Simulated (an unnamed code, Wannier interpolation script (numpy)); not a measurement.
# 1T ReFI monolayer: anomalous Hall and Nernst conductivities from Wannier functions, part 2 of 3

Wanted: a Wannier model of 1T ReFI monolayer with spin–orbit coupling, checked against the run, and its Hall response.

unnamed code; PBE, plane waves, spinors with spin–orbit coupling; Wannier interpolation.

So far. Step 4 (Self-consistent run): The run ends ferromagnetic, in the typed pattern. Step 5 (Topological invariants): A finite Chern number means a quantised Hall conductance where the Fermi energy lies in the gap. But these bands overlap the next ones in energy by 0.44 eV, so the system conducts: the index belongs to the lowest 29 bands, and no quantised response follows.

### 7. Berry-phase sums

Level of this step: Wannier interpolation of PBE plane-wave DFT on spinors with spin-orbit coupling, norm-conserving fully relativistic potentials; rigid bands, intrinsic parts; majority spin along the axis (Wannier interpolation script (numpy)).

The Berry curvature peaks sharply where spin–orbit coupling splits states near the Fermi energy, so the sum is repeated on finer meshes, and a temperature smooths the occupation step.

A script picks the subspace from the projections, lowers the spread by a short descent, and takes spin and orbital operators from the orthonormalised projections. Pairs of states closer than 0.02 eV are damped in the spin and orbital sums (the key broadening serves the optics alone). Meshes are rounded to multiples of the Wannier mesh, and the results are averaged over the point group, which imposes its zeros and equalities. The tops of the windows are set anew from the energies on the Wannier mesh. The cell holds 15.9 Å along the normal, vacuum included. Logs give S/cm of that cell; tables and results give the sheet's conductance, and components with a current or field along the normal have no meaning. The axis is that of the majority spin, which the programs print as a positive magnetization.

berry.in

```
seed = w
model = projections
fermi_energy = 0.66497
temperature = 300
threads = 4
electrons = 21
moments = 0.000 -0.000 0.593  0.000 -0.000 0.049  0.000 0.000 0.011
meshes = 52 52 1  108 108 1  164 164 1
reduce_mesh = true
outer_window = -23.15 10.28
frozen_window = -23.15 2.91
subspace_iterations = 15
spread_steps = 150
start = atomic
broadening = 0.2
plane = -0.5 -0.5 -0.0  1 0 0  0 1 0
plane_points = 61
node_window = 0.2
node_mesh = 14
tight_binding_limit = true
bands_file = bands.tsv
path = 0 0 0  0.5 0 0  0.33333333 0.33333333 0  0 0 0
check_window = 1.5
```

Started as:

```console
python berry.py berry.in
```

The program printed:

```text
Wannier interpolation of Berry-phase quantities

 bands 56, functions 28, k-points 16 (4 4 1), neighbours 8
 states in the outer window: 44 to 47; frozen: 26 to 26
 subspace: Omega_I = 32.1524 A^2 after 15 iterations; least singular value of the projections 4.73e-01; spread descent 150 steps; share on the trial orbitals 0.9786
 total spread 38.1541 A^2
   n      centre (A)                     spread (A^2)
   1   -0.0001   -0.0002    8.7345     2.6163
   2    0.0001   -0.0009    8.7141     2.7706
   3    0.0000   -0.0443    7.9252     1.6297
   4    0.0004   -0.0532    7.9064     1.7296
   5    0.0008    0.0477    8.0105     1.5441
   6   -0.0008    0.0507    8.0016     1.6002
[...]
sums are averaged over 6 operations of the point group (3 with time reversal)
 Fermi level of the model for 21 electrons at 300 K: 0.6660 eV (+1 meV from the typed one)

 bands on the path within 1.5 eV of the Fermi level: miss against the run's own, r.m.s. 17.7 meV, largest 96 meV (669 levels)
 model ready after 3 s

 anomalous Hall conductivity at the Fermi level (S/cm)
   mesh            T = 0: yz          zx          xy    |  T: yz          zx          xy       seconds   points summed
   52   52    1          0.0         0.0      -243.9  |         0.0         0.0      -233.1       1.1      2704
  108  108    1          0.0         0.0      -240.1  |         0.0         0.0      -233.8       1.0      2176
  164  164    1          0.0         0.0      -239.9  |         0.0         0.0      -233.5       1.9      4816
 mesh 52 52 1: spin Hall z:xy x:yz y:zx    -129.2      -9.8     -15.3; orbital    -134.3     -72.9      38.1; Nernst   0.000   0.000  -0.798
 mesh 108 108 1: spin Hall z:xy x:yz y:zx    -129.5      -9.8     -15.3; orbital    -151.7     -72.8      36.9; Nernst   0.000   0.000  -0.874
 mesh 164 164 1: spin Hall z:xy x:yz y:zx    -129.6      -9.8     -15.3; orbital    -153.0     -72.8      37.0; Nernst   0.000   0.000  -0.885
 without the off-diagonal position elements, mesh 108 108 1, at T:         0.0         0.0      -229.1
 largest part removed by the averaging on the shifted mesh 52 52 1 (noise of model and mesh): ahc 0, shc 5, ohc 25

 at the Fermi level, T = 300 K: states below 21.000, density of states 2.604 /eV a cell
 anomalous Nernst conductivity yz zx xy (A/(m K)):     0.000     0.000    -0.885
 plasma energies xx yy zz (eV):    1.290    1.290    0.000
 spin moment of the model (muB):    0.000    0.000    0.841
 orbital moment about the atoms (muB):   0.0000   0.0000   0.2179
 spin Hall conductivity ((hbar/e) S/cm); rows current, columns field
   x        -8.3        0.0        0.0
             0.0        8.3       -9.8
             0.0       15.3        0.0
   y         0.0        8.3        9.8
             8.3        0.0        0.0
           -15.3        0.0        0.0
   z         0.0     -129.6        0.0
           129.6        0.0        0.0
             0.0        0.0        0.0
 orbital (atom-centred) Hall conductivity ((hbar/e) S/cm); rows current, columns field
   x        46.9        0.0        0.0
             0.0      -46.9      -72.8
             0.0      -37.0        0.0
   y         0.0      -46.9       72.8
           -46.9        0.0        0.0
            37.0        0.0        0.0
   z         0.0     -153.0        0.0
           153.0        0.0        0.0
             0.0        0.0        0.0
 Berry curvature dipole D_ab:   0.0000  -0.0026   0.0000   0.0026   0.0000   0.0000   0.0000   0.0000   0.0000

[...]
curvature map on 61 x 61 points: largest |Omega| x y z (A^2)        1.6        1.5       65.3

 touching points of neighbouring bands within 0.2 eV: 0 found (0 s; the search isn't exhaustive)
    k (fractional)              lower band  E-EF (eV)  Chern number

 done after 9 s
```

It took 9.9 s on 4 threads of Intel Xeon Platinum 8488C (Sapphire Rapids), shared host; peak memory 0.13 GiB.

The model follows the run's bands within 1.5 eV of the Fermi energy to 18 meV r.m.s. and 96 meV at worst, inside the 50 and 400 meV that were set as limits.

Wannier model against the run's bands. Electronic bands along the path, in eV, zero at the Fermi level of the self-consistent run; # counts the bands kept:

| point | #10 | #11 | #12 | #13 | #14 | #15 | #16 | #17 |
| --- | --- | --- | --- | --- | --- | --- | --- | --- |
| Γ | -1.37 | -1.17 | -0.90 | -0.61 | -0.31 | 1.46 | 1.59 | 1.96 |
| 0.47 of the way | -1.17 | -0.94 | -0.67 | -0.24 | 0.00 | 0.90 | 1.29 | 1.89 |
| M | -1.37 | -0.56 | -0.28 | 0.16 | 0.43 | 1.39 | 1.68 | 1.93 |
| 0.53 of the way | -0.87 | -0.75 | -0.46 | -0.04 | 0.53 | 1.16 | 1.23 | 2.06 |
| K | -0.93 | -0.90 | -0.33 | -0.06 | 0.30 | 0.94 | 1.08 | 2.31 |
| 0.47 of the way | -1.21 | -0.63 | -0.51 | -0.32 | 0.19 | 1.00 | 1.42 | 1.47 |
| Γ | -1.37 | -1.17 | -0.90 | -0.61 | -0.31 | 1.46 | 1.59 | 1.96 |

The same for DFT:

```
point    #10    #11    #12    #13    #14   #15   #16   #17
    Γ  -1.37  -1.17  -0.90  -0.61  -0.31  1.46  1.59  1.96
    M  -1.37  -0.56  -0.28   0.16   0.43  1.39  1.68  1.93
    K  -0.94  -0.93  -0.33  -0.10   0.26  0.96  1.09  2.46
    Γ  -1.37  -1.17  -0.90  -0.61  -0.31  1.46  1.59  1.96
```

On the meshes from coarse to fine the Hall conductance at 300 K reads -0.959, -0.962 and -0.961 e²/h. The last step changes it by under 1 %, so at the Fermi energy the sum has settled for this model.

On the meshes from coarse to fine the spin Hall component z:xy at 300 K reads -0.532, -0.533 and -0.533 (hbar/e) e²/h. The last step changes it by under 1 %, so at the Fermi energy the sum has settled for this model.

T = 300 K, mesh [164, 164, 1]. The anomalous Hall conductivity, xy by shift of the Fermi energy, zero at the neutral filling:

shift of the Fermi energy (eV), anomalous Hall conductivity, xy (e²/h) and a bar from the least value:
```
    -1.50       0.12 #########################
    -1.35       0.20 ###########################
    -1.20      -1.04 ######
    -1.05      -0.65 #############
    -0.95      -0.34 ##################
    -0.80      -0.98 #######
    -0.65      -0.80 ##########
    -0.50      -1.42 
    -0.35      -0.12 #####################
    -0.20      -0.58 ##############
    -0.05      -1.15 ####
     0.00      -0.96 ########
     0.05      -0.66 ############
     0.20       0.05 ########################
     0.35       0.07 ########################
     0.50       0.07 ########################
     0.65      -0.01 #######################
     0.80       0.00 #######################
     0.95       0.07 ########################
     1.05      -0.15 #####################
     1.20      -0.18 ####################
     1.35       0.23 ###########################
     1.50       0.41 ##############################
```

T = 300 K, mesh [164, 164, 1]. The spin Hall conductivity, z:xy by shift of the Fermi energy, zero at the neutral filling:

shift of the Fermi energy (eV), spin Hall conductivity, z:xy ((hbar/e) e²/h) and a bar from the least value:
```
    -1.50     -0.041 ###############
    -1.40     -0.087 ##############
    -1.30      0.036 #################
    -1.20      0.444 #########################
    -1.10      0.619 ############################
    -1.00     -0.149 #############
    -0.90     -0.502 ######
    -0.80     -0.811 
    -0.65     -0.394 ########
    -0.55     -0.064 ###############
    -0.45     -0.089 ##############
    -0.35     -0.321 ##########
    -0.25     -0.451 #######
    -0.15     -0.658 ###
    -0.05     -0.681 ###
     0.00     -0.533 #####
     0.05     -0.358 #########
     0.15      0.001 ################
     0.25      0.066 #################
     0.35      0.002 ################
     0.45     -0.010 ################
     0.55     -0.036 ###############
     0.65     -0.051 ###############
     0.80     -0.051 ###############
     0.90     -0.051 ###############
     1.00     -0.084 ##############
     1.10      0.105 ##################
     1.20      0.310 ######################
     1.30      0.383 #######################
     1.40      0.725 ##############################
     1.50      0.575 ###########################
```

The orbital current is built from atom-centred L of all projected shells; its size, and at times its sign, hang on that choice and on the model.

T = 300 K, mesh [164, 164, 1]. Table of orbital Hall conductivity, z:xy by shift of the Fermi energy, zero at the neutral filling:

```
shift of the Fermi energy (eV)  orbital Hall conductivity, z:xy ((hbar/e) e²/h)
                         -1.50                                           -0.539
                         -1.40                                           -0.398
                         -1.35                                           -0.464
                         -1.25                                           -0.995
                         -1.20                                            -1.36
                         -1.10                                            -1.37
                         -1.00                                            0.081
                         -0.95                                            0.731
                         -0.85                                            0.392
                         -0.75                                           -0.423
                         -0.70                                           -0.413
                         -0.60                                           -0.406
                         -0.55                                           -0.497
                         -0.45                                            -1.04
                         -0.35                                            -1.46
                         -0.30                                            -1.32
                         -0.20                                            -1.01
                         -0.10                                            -1.15
                         -0.05                                           -0.962
                          0.00                                            -0.63
                          0.05                                           -0.428
                          0.10                                           -0.397
                          0.20                                           -0.537
                          0.30                                           -0.323
                          0.35                                           -0.119
                          0.45                                            0.133
                          0.55                                            0.184
                          0.60                                            0.179
                          0.70                                            0.177
                          0.75                                            0.177
                          0.85                                            0.196
                          0.95                                            0.352
                          1.00                                            0.569
                          1.10                                             1.01
                          1.20                                             1.17
                          1.25                                             1.26
                          1.35                                             1.72
                          1.40                                             2.33
                          1.50                                             2.53
```

Sign(Ω) log10(1 + |Ω|/Å²), Ω along z of the filled states over k along [1.0, 0.0, 0.0] and k along [0.0, 1.0, 0.0].

Ten even steps from '0' (-1.24) to '9' (1.54), each cell a mean:
```
554422343323455565556666655555
555543344433455556546677765555
555554444443445555445788876555
555556544444455555456689998765
666679765444457876666678998776
666779976544457898766667787776
667778844444444457777666666666
566777744444444444577766555555
555677744444444444447776555555
555579844444444444444797555555
555559964444444444444499655555
555546776444444444444577655555
444544555544444444444455554454
211333344444444444444444444333
200012344444444444444444444432
210201344444455444444554444443
321332234444457644444476544333
222333322333456997666898654332
211333321123455677777778654432
200433332102455556667766555554
420112221001355555566666555555
543212332212345555556666555555
```
Columns: k along [1.0, 0.0, 0.0] from -0.5 to 0.5; rows upwards: k along [0.0, 1.0, 0.0] from -0.5 to 0.5.

### 8. A second gauge

The Hall conductivity doesn't hang on the choice of functions if both span the same states, so a second set is a check.

berry.in

```
seed = w
model = tb_file
fermi_energy = 0.66497
temperature = 300
threads = 4
electrons = 21
moments = 0.000 -0.000 0.593  0.000 -0.000 0.049  0.000 0.000 0.011
meshes = 52 52 1  108 108 1
all_quantities = false
reduce_mesh = true
bands_file = bands.tsv
path = 0 0 0  0.5 0 0  0.33333333 0.33333333 0  0 0 0
check_window = 1.5
```

Started as:

```console
python berry.py berry.in
```

The program printed:

```text
Wannier interpolation of Berry-phase quantities

 model read from w_tb: 28 functions, 31 lattice vectors, mesh 4 4 1
 total spread 36.9298 A^2
   n      centre (A)                     spread (A^2)
   1    0.0002    0.0015    8.8281     2.4775
   2    0.0013    0.0033    8.8955     2.5414
   3    0.0746   -0.0295    7.9492     1.5667
   4    0.0887   -0.0299    7.9303     1.5950
   5   -0.0101    0.0531    7.9959     1.5701
   6   -0.0226    0.0474    8.0337     1.5327
[...]
sums are averaged over 6 operations of the point group (3 with time reversal)
 Fermi level of the model for 21 electrons at 300 K: 0.6653 eV (+0 meV from the typed one)

 bands on the path within 1.5 eV of the Fermi level: miss against the run's own, r.m.s. 27.5 meV, largest 133 meV (671 levels)
 model ready after 0 s

 anomalous Hall conductivity at the Fermi level (S/cm)
   mesh            T = 0: yz          zx          xy    |  T: yz          zx          xy       seconds   points summed
   52   52    1          0.0         0.0      -207.9  |         0.0         0.0      -189.1       0.5      2704
  108  108    1          0.0         0.0      -218.5  |         0.0         0.0      -192.5       0.4      2176
 largest part removed by the averaging on the shifted mesh 52 52 1 (noise of model and mesh): ahc 0

 at the Fermi level, T = 300 K: states below 21.001, density of states 2.590 /eV a cell
 anomalous Nernst conductivity yz zx xy (A/(m K)):     0.000     0.000    -0.370

[...]
done after 1 s
```

Run time: 1.6 s. Hardware: 4 threads; peak memory 0.09 GiB.

Numbers from this step:

```yaml
miss_along_the_path_near_the_fermi_energy_r_m_s: 0.02748 eV
total_spread: 36.93 Å²
```

On the same mesh the Hall value goes from -0.962 to -0.792 e²/h, a change of 18 %, so this choice matters. The Nernst value goes from -1.4 to -0.59 nA/K.

(Continued in part 3 of 3.)

[Logs and program files are shortened in this print: banners, set-up blocks, solver, clock and traceback lines can be left out without a mark of their own.]

[Logs are printed without paths, hosts, clocks, repeated set-up lines and the standing remarks that a program may print on its own settings, such as how far it seeks lower states.]

[Hosts, paths, dates, database ids (printed as entryN), source tags and the programs' standing remarks are cut or masked in the printed files.]

[Where a cell is said to come from a database of computed structures, the database is the Materials Project.]

[Lattice constants of own cells that a recipe calls measured were typed without a cited source.]
